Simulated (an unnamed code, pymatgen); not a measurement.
# Co2Ge2Bi: diffraction from a script

Aim: the powder lines of Co2Ge2Bi, from the structure by a short script. A made-up structure: cell and coordinates come from a PBEsol relaxation of a made-up starting structure.

Library: pymatgen 2026.9.24; kinematic powder X-ray diffraction, neutral independent atoms without anomalous dispersion, Lorentz-polarisation factor of an unpolarised beam without monochromator. For the neutron runs: kinematic powder neutron diffraction, constant wavelength, bound coherent scattering lengths of natural elements, Lorentz factor 1/(sin² θ cos θ), nuclear scattering alone.

## Run 1: Cu Kα1 X-rays, λ = 1.54056 Å

File sample.cif:

```cif
data_sample
_cell_length_a 4.10959
_cell_length_b 4.10959
_cell_length_c 9.48099
_cell_angle_alpha 90.0000
_cell_angle_beta 90.0000
_cell_angle_gamma 90.0000
_space_group_name_H-M_alt 'I4/mmm'
_space_group_IT_number 139
loop_
_space_group_symop_operation_xyz
  'x,y,z'
  '-x,-y,-z'
  '-y,x,z'
  'y,-x,-z'
  '-x,-y,z'
  'x,y,-z'
  'y,-x,z'
  '-y,x,-z'
  'x,-y,-z'
  '-x,y,z'
  '-y,-x,-z'
  'y,x,z'
  '-x,y,-z'
  'x,-y,z'
  'y,x,-z'
  '-y,-x,z'
  'x+1/2,y+1/2,z+1/2'
  '-x+1/2,-y+1/2,-z+1/2'
  '-y+1/2,x+1/2,z+1/2'
  'y+1/2,-x+1/2,-z+1/2'
  '-x+1/2,-y+1/2,z+1/2'
  'x+1/2,y+1/2,-z+1/2'
  'y+1/2,-x+1/2,z+1/2'
  '-y+1/2,x+1/2,-z+1/2'
  'x+1/2,-y+1/2,-z+1/2'
  '-x+1/2,y+1/2,z+1/2'
  '-y+1/2,-x+1/2,-z+1/2'
  'y+1/2,x+1/2,z+1/2'
  '-x+1/2,y+1/2,-z+1/2'
  'x+1/2,-y+1/2,z+1/2'
  'y+1/2,x+1/2,-z+1/2'
  '-y+1/2,-x+1/2,z+1/2'
loop_
_atom_site_label
_atom_site_type_symbol
_atom_site_fract_x
_atom_site_fract_y
_atom_site_fract_z
_atom_site_occupancy
  Bi1 Bi 0.000000 0.000000 0.000000 1
  Ge1 Ge 0.500000 0.500000 0.13274 1
  Co1 Co 0.000000 0.500000 0.250000 1
```

File run.py:

```python
from pymatgen.analysis.diffraction.xrd import XRDCalculator
from pymatgen.io.cif import CifParser

s = CifParser("sample.cif", occupancy_tolerance=1.01).parse_structures(primitive=False)[0]
print(s.composition.formula, "|", len(s), "sites | density %.3f g/cm^3" % s.density)
calc = XRDCalculator(wavelength="CuKa1")
pat = calc.get_pattern(s, two_theta_range=(0, 110))
from math import pi
print("  2theta        Q        d        I  hkl")
for tt, d, i, hkls in zip(pat.x, pat.d_hkls, pat.y, pat.hkls):
    if i >= 2:
        print(f"{tt:8.3f} {2 * pi / d:8.4f} {d:8.4f} {i:8.2f}  " + " ".join("(" + " ".join(map(str, h["hkl"])) + ")x%d" % h["multiplicity"] for h in hkls))
```

```console
$ python run.py
```

```text
Co4 Ge4 Bi2 | 10 sites | density 9.792 g/cm^3
  2theta        Q        d        I  hkl
  18.703   1.3254   4.7405     4.30  (0 0 2)x2
  23.575   1.6664   3.7706    28.32  (1 0 1)x8
  30.743   2.1622   2.9059    37.40  (1 1 0)x4
  35.814   2.5080   2.5052   100.00  (1 0 3)x8
  36.228   2.5361   2.4775    90.41  (1 1 2)x8
  37.929   2.6509   2.3702     6.69  (0 0 4)x2
  44.032   3.0578   2.0548    60.36  (2 0 0)x4
  48.230   3.3327   1.8853     2.16  (2 0 2)x8
  50.544   3.4824   1.8043     8.31  (2 1 1)x16
  53.151   3.6493   1.7218    24.70  (1 0 5)x8
  58.003   3.9548   1.5887    50.23  (2 1 3)x16
  59.488   4.0469   1.5526     7.16  (2 0 4)x8
  64.031   4.3244   1.4530    19.43  (2 2 0)x4
  67.405   4.5261   1.3882    20.18  (1 1 6)x8
  71.419   4.7610   1.3197    20.79  (2 1 5)x16
  72.701   4.8348   1.2996     7.17  (3 1 0)x8
  75.593   4.9991   1.2569    11.70  (3 0 3)x8
  75.844   5.0132   1.2533    20.67  (3 1 2)x16
  75.895   5.0161   1.2526     2.14  (2 0 6)x8
  76.899   5.0722   1.2387     3.41  (2 2 4)x8
  81.077   5.3017   1.1851     4.76  (0 0 8)x2
  85.792   5.5522   1.1316     2.18  (3 2 1)x16
  87.846   5.6584   1.1104     6.35  (3 0 5)x8
  89.164   5.7257   1.0974     4.21  (1 1 8)x8
  91.847   5.8601   1.0722    15.37  (3 2 3)x16
  97.136   6.1156   1.0274     7.11  (4 0 0)x4
  97.235   6.1203   1.0266    13.56  (2 0 8)x8
 100.247   6.2599   1.0037    16.87  (3 1 6)x16
 104.091   6.4318   0.9769    10.47  (3 2 5)x16
 108.258   6.6099   0.9506    13.49  (4 1 3)x16
 108.515   6.6206   0.9490     5.91  (3 3 2)x8
 109.599   6.6654   0.9427     2.13  (4 0 4)x8
```

Run time: 1.4 s on 4 threads of Arm Neoverse V2 (shared host), peak memory 0.14 GiB.

32 lines are printed; the strongest is 103 at 35.81° (d = 2.505 Å).

## Run 2: neutrons of λ = 1.225 Å

Contents of POSCAR:

```
sample
1.0
    4.1095904700     0.0000000000     0.0000000000
    0.0000000000     4.1095904700     0.0000000000
    0.0000000000     0.0000000000     9.4809864400
Bi Ge Co
2 4 4
Direct
0.00000000 0.00000000 0.00000000
0.50000000 0.50000000 0.50000000
0.50000000 0.50000000 0.13274000
0.00000000 0.00000000 0.36726000
0.00000000 0.00000000 0.63274000
0.50000000 0.50000000 0.86726000
0.00000000 0.50000000 0.25000000
0.50000000 0.00000000 0.25000000
0.50000000 0.00000000 0.75000000
0.00000000 0.50000000 0.75000000
```

Contents of run.py:

```python
from pymatgen.analysis.diffraction.neutron import NDCalculator
from pymatgen.core import Structure

s = Structure.from_file("POSCAR")
print(s.composition.formula, "|", len(s), "sites | density %.3f g/cm^3" % s.density)
calc = NDCalculator(wavelength=1.225, debye_waller_factors={"Bi": 0.53, "Ge": 0.88, "Co": 1.05})
pat = calc.get_pattern(s, two_theta_range=(0, 75))
print("2theta      d       I   hkl x multiplicity")
for tt, d, i, hkls in zip(pat.x, pat.d_hkls, pat.y, pat.hkls):
    if i >= 0.1:
        print("%7.3f %7.4f %7.2f  " % (tt, d, i) + " ".join("(" + " ".join(map(str, h["hkl"])) + ")x%d" % h["multiplicity"] for h in hkls))
```

```console
$ python run.py
```

```text
Co4 Ge4 Bi2 | 10 sites | density 9.792 g/cm^3
2theta      d       I   hkl x multiplicity
 14.847  4.7405    0.78  (0 0 2)x2
 18.697  3.7706    2.84  (1 0 1)x8
 24.336  2.9059   57.46  (1 1 0)x4
 28.303  2.5052  100.00  (1 0 3)x8
 28.627  2.4775   29.69  (1 1 2)x8
 29.952  2.3702    0.28  (0 0 4)x2
 34.685  2.0548   62.66  (2 0 0)x4
 37.917  1.8853    0.58  (2 0 2)x8
 38.959  1.8367   16.38  (1 1 4)x8
 39.689  1.8043    1.05  (2 1 1)x16
 41.678  1.7218   28.36  (1 0 5)x8
 45.353  1.5887   77.44  (2 1 3)x16
 45.613  1.5802    1.48  (0 0 6)x2
 46.470  1.5526    0.41  (2 0 4)x8
 49.865  1.4530   29.98  (2 2 0)x4
 52.324  1.3892    0.36  (2 2 2)x8
 52.363  1.3882   20.44  (1 1 6)x8
 53.714  1.3558    0.24  (3 0 1)x8
 55.306  1.3197   32.36  (2 1 5)x16
 56.239  1.2996   21.65  (3 1 0)x8
 56.868  1.2864    1.68  (1 0 7)x8
 58.329  1.2569   23.46  (3 0 3)x8
 58.510  1.2533   14.32  (3 1 2)x16
 58.547  1.2526    3.74  (2 0 6)x8
 59.267  1.2387    0.22  (2 2 4)x8
 62.239  1.1851    8.84  (0 0 8)x2
 65.028  1.1395   10.59  (3 1 4)x16
 65.537  1.1316    0.26  (3 2 1)x16
 66.953  1.1104   11.20  (3 0 5)x8
 67.856  1.0974   13.39  (1 1 8)x8
 68.355  1.0903    2.17  (2 1 7)x16
 69.676  1.0722   33.29  (3 2 3)x16
[... 4 lines left out ...]
```

Run time: 1.6 s on 4 threads of Arm Neoverse V2, on a shared host, peak memory 0.16 GiB.

36 lines are printed; the strongest is 103 at 28.30° (d = 2.505 Å).

## Run 3

Contents of run.py:

```python
from pymatgen.analysis.diffraction.xrd import XRDCalculator
from pymatgen.core import Structure

s = Structure.from_file("POSCAR")
print(s.composition.formula, "|", len(s), "sites | density %.3f g/cm^3" % s.density)
calc = XRDCalculator(wavelength="CuKa", debye_waller_factors={"Bi": 0.76, "Ge": 1.23, "Co": 1.1})
pat = calc.get_pattern(s, two_theta_range=(0, 1.57))
from math import pi
print("  2theta        Q        d        I  hkl")
for tt, d, i, hkls in zip(pat.x, pat.d_hkls, pat.y, pat.hkls):
    if i >= 2:
        print(f"{tt:8.3f} {2 * pi / d:8.4f} {d:8.4f} {i:8.2f}  " + " ".join("(" + " ".join(map(str, h["hkl"])) + ")x%d" % h["multiplicity"] for h in hkls))
```

```console
$ python run.py
```

```text
Co4 Ge4 Bi2 | 10 sites | density 9.792 g/cm^3
ValueError: max() iterable argument is empty
```

It took 1.6 s on 4 threads of Arm Neoverse V2, on a shared host, peak memory 0.16 GiB.

What went wrong?

The fault: two-theta range typed in radians. The range is in degrees of 2θ, so 0 to 1.57 holds next to nothing. This output isn't the pattern of the compound under the conditions meant.

## Run 4: Cu Kα (mean) X-rays, λ = 1.54184 Å

File run.py:

```python
from pymatgen.analysis.diffraction.xrd import XRDCalculator
from pymatgen.io.cif import CifParser

s = CifParser("sample.cif", occupancy_tolerance=1.01).parse_structures(primitive=False)[0]
print(s.composition.formula, "|", len(s), "sites | density %.3f g/cm^3" % s.density)
calc = XRDCalculator(wavelength="CuKa")
pat = calc.get_pattern(s, two_theta_range=(10, 80))
print("2theta      d       I   hkl x multiplicity")
for tt, d, i, hkls in zip(pat.x, pat.d_hkls, pat.y, pat.hkls):
    if i >= 2:
        print("%7.3f %7.4f %7.2f  " % (tt, d, i) + " ".join("(" + " ".join(map(str, h["hkl"])) + ")x%d" % h["multiplicity"] for h in hkls))
```

```console
$ python run.py
```

```text
Co4 Ge4 Bi2 | 10 sites | density 9.792 g/cm^3
2theta      d       I   hkl x multiplicity
 18.719  4.7405    4.30  (0 0 2)x2
 23.595  3.7706   28.33  (1 0 1)x8
 30.769  2.9059   37.41  (1 1 0)x4
 35.844  2.5052  100.00  (1 0 3)x8
 36.260  2.4775   90.41  (1 1 2)x8
 37.961  2.3702    6.69  (0 0 4)x2
 44.071  2.0548   60.36  (2 0 0)x4
 48.273  1.8853    2.16  (2 0 2)x8
 50.589  1.8043    8.31  (2 1 1)x16
 53.199  1.7218   24.70  (1 0 5)x8
 58.056  1.5887   50.22  (2 1 3)x16
 59.542  1.5526    7.16  (2 0 4)x8
 64.090  1.4530   19.42  (2 2 0)x4
 67.468  1.3882   20.18  (1 1 6)x8
 71.487  1.3197   20.79  (2 1 5)x16
 72.771  1.2996    7.17  (3 1 0)x8
 75.666  1.2569   11.70  (3 0 3)x8
 75.918  1.2533   20.67  (3 1 2)x16
 75.970  1.2526    2.14  (2 0 6)x8
 76.975  1.2387    3.42  (2 2 4)x8
```

It took 1.3 s on 4 threads of Arm Neoverse V2, on a shared host, peak memory 0.14 GiB.

20 lines are printed; the strongest is 103 at 35.84° (d = 2.505 Å).

**Reading.** The cell of run 1 is tetragonal, I4/mmm. All indices obey h+k+l=2n, so the lattice is body-centred (I). The space group sets no further condition on zones or rows. Absences alone leave I4, I-4, I4/m, I422, I4mm, I-4m2, I-42m and I4/mmm; intensities must choose among them.

[Logs are printed without paths, hosts, clocks, repeated set-up lines and the standing remarks that a program may print on its own settings, such as how far it seeks lower states.]

[A formula made up here can match a known compound.]
